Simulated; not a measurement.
**2H-MoSSe bilayer (2H stacking) in a perpendicular field**

What dipole does a perpendicular field induce in the 2H-MoSSe bilayer (2H stacking), and does the gap follow? A positive field points along +c.

Program: an electronic-structure code. Level of theory: plane-wave DFT, PBE-D3(BJ), built-in PAW. Results are calculated unless marked as measured.

## Step 1: The structure

The cell holds 6 atoms: 2 Se, 2 Mo and 2 S. Its edges and angles: a = 3.250 Å, b = 3.250 Å, c = 50.636 Å, α = 90.0°, β = 90.0°, γ = 120.0°. Regions: layer 1: 2H-MoSSe, 3 atoms (1 Se, 1 Mo and 1 S); layer 2: 2H-MoSSe, 3 atoms (1 Se, 1 Mo and 1 S). Vacuum lies along c.

Coordinates:

```cif
data_structure
_symmetry_space_group_name_H-M 'P 1'
_symmetry_Int_Tables_number 1
_cell_length_a 3.2500
_cell_length_b 3.2500
_cell_length_c 50.6361
_cell_angle_alpha 90.000
_cell_angle_beta 90.000
_cell_angle_gamma 120.000
_cell_volume 463.19
loop_
_atom_site_label
_atom_site_type_symbol
_atom_site_fract_x
_atom_site_fract_y
_atom_site_fract_z
_atom_site_occupancy
Se1 Se 0.33333 0.66667 0.40287 1
Mo2 Mo 0.00000 0.00000 0.43859 1
S3 S 0.33333 0.66667 0.46988 1
Se4 Se 0.00000 0.00000 0.53012 1
Mo5 Mo 0.33333 0.66667 0.56583 1
S6 S 0.00000 0.00000 0.59713 1
```

## Step 2: Relaxation

The starting cell is a guess, so the in-plane lattice and the atoms are relaxed first, with the slab cut off from its images along the normal.

File input.yaml:

```yaml
crystal:
  lattice:
    - [3.25, 0.0, 0.0]
    - [-1.625, 2.8145825623, 0.0]
    - [0.0, 0.0, 50.6361427554]
  atoms:
    - { symbol: Se, position: [0.3333333333, 0.6666666667, 0.4028742888] }
    - { symbol: Mo, position: [0.0, 0.0, 0.4385884125] }
    - { symbol: S, position: [0.3333333333, 0.6666666667, 0.469883172] }
    - { symbol: Se, position: [0.0, 0.0, 0.530116828] }
    - { symbol: Mo, position: [0.3333333333, 0.6666666667, 0.5658309517] }
    - { symbol: S, position: [0.0, 0.0, 0.5971257112] }
  periodic: [true, true, false]
kpoints:
  mp_grid: { grid: [12, 12, 1] }
hamiltonian:
  xc: pbe
  dispersion: d3bj
scf:
  occupations: { method: fermi_dirac, width: 0.05 }
  convergence: { dr2_threshold: 1.0e-09 }
relax:
  f_tol: 0.004
  max_steps: 90
  cell: {}
output:
  write_potential: true
  write_density: true
  volumetric_format: npy
```

On the command line:

```bash
$ dft run input.yaml --threads 4 --pin off --max-ram 8192MiB --backend cpu --events-out ev --progress --plain --runs-dir out
```

Numbers of over 12 decimals in the logs are rounded to 6 here.

The log of the run:

```text
Warning: relax.cell: scf.convergence.dr2_threshold = 1e-9 eV is looser than the 1.5248839739e-10 eV advised for a relaxation that steers and ends on the stress (1e-10 eV for each atom of the cell: 6, times the square of relax.cell.stress_2d_tol = 0.05 N/m over 19.8 Å (the atoms' height at the walk's start and 5 Å past either face), 2.521e-2 GPa, over a crystal's default 0.05). What an SCF threshold leaves in a stress goes as its square root, and in the free energy as the threshold itself, and one threshold admits the most on a small cell: [figures from the program's tests cut] Set scf.convergence.dr2_threshold to 1.5248839739e-10 eV or tighter. [rest of the remark cut]
Engine: dft, x86_64-unknown-linux-gnu
Pseudopotentials: kind: paw
Pseudopotential: Se, paw, valence charge 16, recommended cutoff 420 eV (normal), Se.paw
Pseudopotential: Mo, paw, valence charge 14, recommended cutoff 420 eV (normal), Mo.paw
Pseudopotential: S, paw, valence charge 6, recommended cutoff 420 eV (normal), S.paw
Functional definition: PBE
  parameter kappa = 0.804
  parameter beta = 0.066725
  exchange = pbe_x(kappa = kappa, mu = beta*pi^2/3)
  correlation = pbe_c(beta = beta)
Crystal: 6 atoms, lattice volume = 463.189 Å³
Basis set: ecut = 420 eV, 9229 PW (Γ), exchange–correlation on 48×48×720 points (8 copies of the dense FFT grid, shifted against one another)
Bands: 44, of which v1, the nominal top of the filled ones, is band 36 counted from 1 (35 counted from 0)
Symmetry: 6 space group operations
Space group: P3m1 (ITA 156), of the structure as read, at distance tolerance 7.7e-5 Å
k-points: 19 of 144 (time reversal used)
Non-local potential: Se, projectors of the file, l = 0: 2, l = 1: 2, l = 2: 3, l = 3: 1
Non-local potential: Mo, projectors of the file, l = 0: 3, l = 1: 2, l = 2: 2, l = 3: 1
Non-local potential: S, projectors of the file, l = 0: 2, l = 1: 2, l = 2: 2
PAW form: soft (Blöchl's): semilocal exchange-correlation on the pseudo side does not see the compensation charge
PAW one-centre angular grid: Se, 590 points (default); XC on 64 Gauss nodes
PAW one-centre angular grid: Mo, 590 points (default); XC on 64 Gauss nodes
PAW one-centre angular grid: S, 110 points (default); XC on 64 Gauss nodes
Initial density: superposition of atomic densities (neutral atoms: chi_scale 0, normalization atom), corrected by the library's trained network
Initial wavefunctions: pseudopotential atomic-orbital guess
Functional: x = pbe(κ = 0.804, μ = 0.219515), c = pbe(β = 0.066725)
SCF iter   1: F=—  HF=-22660.998130 eV  |F-HF|=—  |Δ(HF+E_count)|=         —  Δρ=3.48e-3  dr2=2.96e-1  ethr=1.77e-3  ⟨swp⟩=15.9  Hψ=5121  notcnv=0
preconditioner: auto → Resta (q_TF=auto, 2.001 Å⁻¹)  ε∞=2.9  [insulator: Δε(μ)=0.872 eV  Ē_g=7.557 eV  σ=0.050 eV  W_gap=1.00  n_scr=32 (ndim 8)  ℏωp=10.4 eV  f_vac=0.733  D(μ)=0.00/eV (n_scr^D=0)  ε∞_Penn≈2.9  vacuum switching on, ρ_ref=4.1e-3 e/Å³]
SCF iter   2: F=—  HF=-22661.037429 eV  |F-HF|=—  |Δ(HF+E_count)|=   3.93e-2  Δρ=4.14e-3  dr2=7.53e-1  ethr=4.12e-4  ⟨swp⟩=4.2  Hψ=1717  notcnv=0  defer=32  recentre
SCF iter   3: F=—  HF=-22660.983114 eV  |F-HF|=—  |Δ(HF+E_count)|=   5.43e-2  Δρ=1.74e-3  dr2=2.17e-2  ethr=4.12e-4  ⟨swp⟩=3.6  Hψ=1424  notcnv=0  defer=28
SCF iter   4: F=—  HF=-22660.986997 eV  |F-HF|=—  |Δ(HF+E_count)|=   3.88e-3  Δρ=5.92e-4  dr2=7.88e-3  ethr=3.02e-5  ⟨swp⟩=3.3  Hψ=1741  notcnv=0  defer=24
SCF iter   5: F=—  HF=-22660.986515 eV  |F-HF|=—  |Δ(HF+E_count)|=   4.82e-4  Δρ=2.24e-4  dr2=7.32e-4  ethr=1.09e-5  ⟨swp⟩=2.7  Hψ=1139  notcnv=0  defer=24
SCF iter   6: F=—  HF=-22660.986533 eV  |F-HF|=—  |Δ(HF+E_count)|=   1.79e-5  Δρ=1.48e-4  dr2=1.57e-4  ethr=1.02e-6  ⟨swp⟩=3.3  Hψ=1453  notcnv=0  defer=24
SCF iter   7: F=—  HF=-22660.986548 eV  |F-HF|=—  |Δ(HF+E_count)|=   1.51e-5  Δρ=9.93e-5  dr2=1.66e-4  ethr=2.17e-7  ⟨swp⟩=2.9  Hψ=1635  notcnv=0  defer=24
SCF iter   8: F=—  HF=-22660.986540 eV  |F-HF|=—  |Δ(HF+E_count)|=   8.92e-6  Δρ=2.97e-5  dr2=1.25e-5  ethr=2.17e-7  ⟨swp⟩=2.1  Hψ=1013  notcnv=0  defer=24
SCF iter   9: F=—  HF=-22660.986579 eV  |F-HF|=—  |Δ(HF+E_count)|=   3.99e-5  Δρ=2.06e-5  dr2=5.81e-6  ethr=1.74e-8  ⟨swp⟩=3.0  Hψ=1619  notcnv=0  defer=24
SCF iter  10: F=—  HF=-22660.986447 eV  |F-HF|=—  |Δ(HF+E_count)|=   1.32e-4  Δρ=5.67e-6  dr2=2.85e-7  ethr=8.06e-9  ⟨swp⟩=2.9  Hψ=1229  notcnv=0  defer=24
SCF iter  11: F=—  HF=-22660.986447 eV  |F-HF|=—  |Δ(HF+E_count)|=   3.21e-9  Δρ=2.61e-6  dr2=3.13e-8  ethr=3.96e-10  ⟨swp⟩=3.3  Hψ=1736  notcnv=0  defer=24
SCF iter  12: F=—  HF=-22660.986447 eV  |F-HF|=—  |Δ(HF+E_count)|=   4.15e-8  Δρ=7.91e-7  dr2=1.25e-8  ethr=4.35e-11  ⟨swp⟩=3.0  Hψ=1797  notcnv=0  defer=24
SCF iter  13: F=—  HF=-22660.986447 eV  |F-HF|=—  |Δ(HF+E_count)|=   3.79e-9  Δρ=7.53e-7  dr2=2.69e-8  ethr=1.74e-11  ⟨swp⟩=3.1  Hψ=1305  notcnv=0  defer=24
SCF iter  14: F=—  HF=-22660.986447 eV  |F-HF|=—  |Δ(HF+E_count)|=  7.20e-10  Δρ=2.98e-7  dr2=2.59e-9  ethr=1.74e-11  ⟨swp⟩=2.8  Hψ=1077  notcnv=0  defer=24
SCF iter  15: F=-22660.986447 eV  HF=-22660.986447 eV  |F-HF|=1.63e-9  |Δ(HF+E_count)|=  2.55e-11  Δρ=1.54e-7  dr2=3.26e-10  ethr=1.39e-12  ⟨swp⟩=11.8  Hψ=5911  notcnv=0
SCF 1 converged in 15 iterations: F = -22660.986447 eV  dr2 = 3.26e-10
  greatest PAW one-centre occupation: 1.000 electrons in one spin orbital (limit 2), on the Se atom at site 3 (counted from 0), in its partial waves of l = 2
relax step   1: F+E_penalty+E_count = -22660.98644727 eV  Δ(F+E_penalty+E_count) = +0.000e0 eV  max|allowed force component| = 1.547e0 eV/Å  Δτ_max = 0.0000 Å  P = -8.341 N/m  Ω = 463.189 Å³  fix = [c, alpha, beta]  reactions: c -0.000 N/m  (15 SCF iters, accepted)
Crystal: 6 atoms, lattice volume = 457.114 Å³
Basis set: ecut = 420 eV, 9073 PW (Γ), exchange–correlation on 48×48×720 points (8 copies of the dense FFT grid, shifted against one another)
Initial density: handed on by an earlier stage of this run
Initial wavefunctions: those handed on with the density
iter 1 solved again at ethr=4.07e-4 eV; its pass at ethr=3.10e-3 eV (dr2=2.93e-1 eV) is discarded
SCF iter   1: F=—  HF=-22661.017088 eV  |F-HF|=—  |Δ(HF+E_count)|=         —  Δρ=6.58e-3  dr2=3.01e-1  ethr=4.07e-4  ⟨swp⟩=2.0  Hψ=5541  notcnv=0
preconditioner: auto → Resta (q_TF=auto, 2.005 Å⁻¹)  ε∞=2.6  [insulator: Δε(μ)=0.416 eV  Ē_g=8.129 eV  σ=0.050 eV  W_gap=0.97  n_scr=32 (ndim 8)  ℏωp=10.4 eV  f_vac=0.741  D(μ)=0.02/eV (n_scr^D=0)  ε∞_Penn≈2.6  vacuum switching on, ρ_ref=4.8e-3 e/Å³]
SCF iter   2: F=—  HF=-22660.997088 eV  |F-HF|=—  |Δ(HF+E_count)|=   2.00e-2  Δρ=4.44e-3  dr2=1.99e-1  ethr=4.07e-4  ⟨swp⟩=3.7  Hψ=1657  notcnv=0
[...]
SCF iter   8: F=—  HF=-22661.249669 eV  |F-HF|=—  |Δ(HF+E_count)|=   1.28e-5  Δρ=1.88e-5  dr2=7.75e-6  ethr=2.58e-7  ⟨swp⟩=2.4  Hψ=1097  notcnv=0  defer=24
SCF iter   9: F=—  HF=-22661.249663 eV  |F-HF|=—  |Δ(HF+E_count)|=   5.79e-6  Δρ=1.53e-5  dr2=3.24e-6  ethr=1.08e-8  ⟨swp⟩=3.2  Hψ=1533  notcnv=0  defer=24
SCF iter  10: F=—  HF=-22661.249529 eV  |F-HF|=—  |Δ(HF+E_count)|=   1.35e-4  Δρ=4.38e-6  dr2=1.53e-7  ethr=4.50e-9  ⟨swp⟩=2.7  Hψ=1140  notcnv=0  defer=24
SCF iter  11: F=—  HF=-22661.249529 eV  |F-HF|=—  |Δ(HF+E_count)|=   1.14e-7  Δρ=1.77e-6  dr2=2.32e-8  ethr=2.12e-10  ⟨swp⟩=3.5  Hψ=1838  notcnv=0  defer=24
SCF iter  12: F=—  HF=-22661.249529 eV  |F-HF|=—  |Δ(HF+E_count)|=   3.26e-8  Δρ=7.84e-7  dr2=7.16e-9  ethr=3.23e-11  ⟨swp⟩=3.1  Hψ=1390  notcnv=0  defer=24
SCF iter  13: F=—  HF=-22661.249529 eV  |F-HF|=—  |Δ(HF+E_count)|=   5.88e-9  Δρ=4.59e-7  dr2=4.67e-9  ethr=9.94e-12  ⟨swp⟩=2.9  Hψ=1212  notcnv=0  defer=24
SCF iter  14: F=-22661.249529 eV  HF=-22661.249529 eV  |F-HF|=1.35e-9  |Δ(HF+E_count)|=  8.37e-10  Δρ=1.13e-7  dr2=8.16e-11  ethr=1.39e-12  ⟨swp⟩=10.7  Hψ=6710  notcnv=0
SCF 3 converged in 14 iterations: F = -22661.249529 eV  dr2 = 8.16e-11
relax step   3: F+E_penalty+E_count = -22661.24952867 eV  Δ(F+E_penalty+E_count) = -2.631e-1 eV  max|allowed force component| = 3.183e-1 eV/Å  Δτ_max = 0.0943 Å  P = -1.485 N/m  Ω = 453.978 Å³  energy of the carried Pulay correction = +2.614e-4 eV  fix = [c, alpha, beta]  reactions: c -0.000 N/m  (14 SCF iters, accepted)
[...]
relax step   4: F+E_penalty+E_count = -22661.26505273 eV  Δ(F+E_penalty+E_count) = -1.552e-2 eV  max|allowed force component| = 4.464e-2 eV/Å  Δτ_max = 0.0965 Å  P = +0.170 N/m  Ω = 452.894 Å³  energy of the carried Pulay correction = +2.926e-4 eV  fix = [c, alpha, beta]  reactions: c +0.000 N/m  (13 SCF iters, accepted)
[...]
relax step   5: F+E_penalty+E_count = -22661.26524624 eV  Δ(F+E_penalty+E_count) = -1.935e-4 eV  max|allowed force component| = 9.863e-3 eV/Å  Δτ_max = 0.0085 Å  P = +0.056 N/m  Ω = 452.988 Å³  energy of the carried Pulay correction = +2.899e-4 eV  fix = [c, alpha, beta]  reactions: c +0.000 N/m  (11 SCF iters, accepted)
[...]
relax step   6: F+E_penalty+E_count = -22661.26525084 eV  Δ(F+E_penalty+E_count) = -4.603e-6 eV  max|allowed force component| = 2.061e-3 eV/Å  Δτ_max = 0.0012 Å  P = +0.017 N/m  Ω = 453.049 Å³  energy of the carried Pulay correction = +2.881e-4 eV  fix = [c, alpha, beta]  reactions: c +0.000 N/m  (8 SCF iters, accepted)
Initial wavefunctions: pseudopotential atomic-orbital guess (no wavefunctions were taken with the density)
iter 1 solved again at ethr=8.36e-8 eV; its pass at ethr=3.10e-3 eV (dr2=6.02e-5 eV) is discarded
SCF iter   1: F=—  HF=-22661.265131 eV  |F-HF|=—  |Δ(HF+E_count)|=         —  Δρ=1.48e-5  dr2=1.46e-7  ethr=8.36e-8  ⟨swp⟩=6.8  Hψ=9739  notcnv=0
preconditioner: auto → Resta (q_TF=auto, 2.008 Å⁻¹)  ε∞=2.7  [insulator: Δε(μ)=0.871 eV  Ē_g=7.963 eV  σ=0.050 eV  W_gap=1.00  n_scr=32 (ndim 8)  ℏωp=10.5 eV  f_vac=0.741  D(μ)=0.00/eV (n_scr^D=0)  ε∞_Penn≈2.7  vacuum switching on, ρ_ref=4.6e-3 e/Å³]
SCF iter   2: F=—  HF=-22661.264942 eV  |F-HF|=—  |Δ(HF+E_count)|=   1.89e-4  Δρ=7.44e-6  dr2=3.59e-8  ethr=2.03e-10  ⟨swp⟩=4.3  Hψ=2315  notcnv=0
SCF iter   3: F=—  HF=-22661.264942 eV  |F-HF|=—  |Δ(HF+E_count)|=   3.23e-8  Δρ=1.62e-6  dr2=2.04e-8  ethr=4.99e-11  ⟨swp⟩=2.8  Hψ=1640  notcnv=0
SCF iter   4: F=—  HF=-22661.264942 eV  |F-HF|=—  |Δ(HF+E_count)|=   1.35e-9  Δρ=8.90e-7  dr2=2.34e-8  ethr=2.83e-11  ⟨swp⟩=3.0  Hψ=1368  notcnv=0
SCF iter   5: F=—  HF=-22661.264942 eV  |F-HF|=—  |Δ(HF+E_count)|=  8.73e-10  Δρ=4.18e-7  dr2=4.27e-9  ethr=2.83e-11  ⟨swp⟩=1.8  Hψ=998  notcnv=0
SCF iter   6: F=-22661.264942 eV  HF=-22661.264942 eV  |F-HF|=1.26e-9  |Δ(HF+E_count)|=  2.11e-10  Δρ=1.45e-7  dr2=3.53e-10  ethr=1.39e-12  ⟨swp⟩=13.4  Hψ=7078  notcnv=0
SCF 7 converged in 6 iterations: F = -22661.264942 eV  dr2 = 3.53e-10
relax step   7: F+E_penalty+E_count = -22661.26494235 eV  Δ(F+E_penalty+E_count) = +3.085e-4 eV  max|allowed force component| = 2.017e-3 eV/Å  Δτ_max = 0.0000 Å  P = +0.020 N/m  Ω = 453.049 Å³  fix = [c, alpha, beta]  reactions: c +0.000 N/m  stress off target by 2.01e-2 N/m on what of the cell is left free  SCF on the basis re-selected at this cell (its energy is not comparable with the rows above)  (6 SCF iters)
basis re-selected at this cell: Δ(F+E_penalty+E_count) = +3.085e-4 eV, ΔP = +0.003 N/m vs the last step (what re-selecting the basis moved, of the pressure what is left beyond the Pulay correction that the steps carried, after the strain that the cell walked since its last selection, with what the two solves' SCF thresholds leave and, on support functions, any second-order correction that the steps lacked; it is no m [...]
SCF converged after 6 iterations
Free energy (F): -22661.264942 eV
Harris-Foulkes:  -22661.264942 eV  (|F-HF|=1.26e-9)
Internal energy: -22661.264933 eV  (E = F + TS)
E sigma→0 (E₀):  -22661.264937 eV
Entropy (-TS):   -0.000010 eV (-0.002 meV/atom)
Fermi energy:    -4.750015 eV
--- Per-component energies (eV) ---
  E_band       = -2194.020196
  E_kinetic    = 1336.644645
  E_local      = -468542.138742  (includes V_loc(G=0)·N_el)
  E_nonlocal   = -848.866234
  E_hartree    = 233276.167917
  E_xc         = -771.858065
  E_vxc        = -832.346122  (∫ρ·V_xc dr)
  E_paw        = -11425.584033  (= ΣΔE_a)
  E_vpaw       = 140.348528  (= ΣTr[D̂ρ^β])
  E_aug_tail   = -0.001111  (compensation charges beyond the density's cutoff)
  E_ewald      = 224316.732485
  E_disp       = -2.361793  (pairwise vdW)
  E_smearing   = -0.000010  (= −TS)
  E_closure    = -0.000000  (closes the sum)
  Σ components = -22661.264942   (vs F -22661.264942, Δ=0.00e0)
--- Forces (eV/Å), atoms counted from 1 ---
  atom   1  Se     0.00000000    -0.00000000     0.00201762
  atom   2  Mo     0.00000000    -0.00000000    -0.00138930
  atom   3  S      0.00000000    -0.00000000    -0.00089623
  atom   4  Se     0.00000000     0.00000000     0.00169461
  atom   5  Mo     0.00000000     0.00000000    -0.00049102
  atom   6  S      0.00000000     0.00000000    -0.00093071
  max |Σ_I F_I| component: 4.97e-6 eV/Å
--- 2D stress c σ (N/m, compression-positive) ---
        0.020058       0.000000      -0.000000
        0.000000       0.020058      -0.000000
       -0.000000      -0.000000       0.000000
  P = ½ c Tr σ = 0.0201 N/m
--- Band table (eV; the first three rows and the last of 19) ---
  k-point 0: bands = [... 32 lower, -6.4407, -6.4407, -5.7631, -5.1394, -3.0790, -3.0790, -2.7207, -2.7207, ... 4 higher]
  k-point 1: bands = [... 32 lower, -6.5799, -6.4628, -5.7312, -5.2625, -3.2323, -3.0846, -3.0099, -2.7699, ... 4 higher]
  k-point 2: bands = [... 32 lower, -6.8139, -6.5518, -5.9865, -5.5850, -3.7703, -3.3210, -3.2511, -2.8889, ... 4 higher]
  k-point 18: bands = [... 32 lower, -7.9267, -7.4348, -5.9527, -5.3106, -4.2623, -3.6183, -3.2697, -2.5702, ... 4 higher]
  the weakly bound empty levels are not read free of the cell's end (no_gap_told)
--- Relaxed structure (6 steps of the walk, 5 accepted, 1 SCFs on fresh bases) ---
  F+E_penalty+E_count = -22661.26494235 eV   max|allowed force component| = 2.017e-3 eV/Å   (the final SCF, on the basis selected at the relaxed cell)
  cell:  # Å, volume = 453.0488 Å³
    - [3.214230, -2.647544897350273e-18, 0]
    - [-1.607115, 2.783604, 0]
    - [0, 0, 50.6361427554]
  atoms:
    - { symbol: Se, position: [0.333333, 0.666667, 0.406769] }
    - { symbol: Mo, position: [-2.2397312301044575e-18, -2.775557561562891e-17, 0.440531] }
    - { symbol: S, position: [0.333333, 0.666667, 0.470802] }
    - { symbol: Se, position: [7.029890311452354e-19, -2.775557561562891e-17, 0.529507] }
    - { symbol: Mo, position: [0.333333, 0.666667, 0.563258] }
    - { symbol: S, position: [4.120139184967476e-18, -2.775557561562891e-17, 0.593553] }
```

The job ended after 2.9 min (4 threads of Intel Xeon at 2.50GHz (Skylake/Cascade Lake), shared host; peak memory 1 GiB; 11 min of CPU time).

The steps of the relaxation:

```tsv
step	energy less that of the first step (eV)	largest force component (eV/Å)	volume (Å³)
1	0.0000	1.5474	463.19
2	0.0174	2.2712	457.11
3	-0.2631	0.3183	453.98
4	-0.2786	0.0446	452.89
5	-0.2788	0.0099	452.99
6	-0.2788	0.0021	453.05
7*	-0.2785	0.0020	453.05
```

Relaxation steps marked * repeat the geometry before them on a plane-wave basis chosen anew for their cell, so energy and pressure can jump there. Relaxation step 2 was tried and not accepted.

Forces are held to the 6 operations that the run works with; a distortion that breaks them can't arise in this run.

```tsv
cell as run	before	after	change
a (Å)	3.250	3.214	-1.1 %
b (Å)	3.250	3.214	-1.1 %
```

The atoms that moved most (Å, along periodic axes as changes of fractional coordinates times the final cell, across vacuum about the mean position):

```tsv
atom	dx	dy	dz	length
Se1	0.000	0.000	0.197	0.197
S6	0.000	0.000	-0.181	0.181
Mo5	0.000	0.000	-0.130	0.130
Mo2	0.000	0.000	0.098	0.098
S3	0.000	0.000	0.047	0.047
Se4	0.000	0.000	-0.031	0.031
```

The relaxed structure:

```cif
data_structure
_symmetry_space_group_name_H-M 'P 1'
_symmetry_Int_Tables_number 1
_cell_length_a 3.2142
_cell_length_b 3.2142
_cell_length_c 50.6361
_cell_angle_alpha 90.000
_cell_angle_beta 90.000
_cell_angle_gamma 120.000
_cell_volume 453.05
loop_
_atom_site_label
_atom_site_type_symbol
_atom_site_fract_x
_atom_site_fract_y
_atom_site_fract_z
_atom_site_occupancy
Se1 Se 0.33333 0.66667 0.40677 1
Mo2 Mo 0.00000 0.00000 0.44053 1
S3 S 0.33333 0.66667 0.47080 1
Se4 Se 0.00000 0.00000 0.52951 1
Mo5 Mo 0.33333 0.66667 0.56326 1
S6 S 0.00000 0.00000 0.59355 1
```

The lattice constant a goes from 3.250 to 3.214 Å.

[end of part 1 of 3]

[Logs are printed without paths, hosts, clocks, repeated set-up lines and the standing remarks that a program may print on its own settings, such as how far it seeks lower states.]

[Hosts, paths, dates, database ids (printed as entryN), source tags and the programs' standing remarks are cut or masked in the printed files.]

[Maps of the electrostatic potential energy from the program leave out the sawtooth potential of an applied field or a dipole correction, so their vacuum need not be flat; planar profiles and work functions include it.]
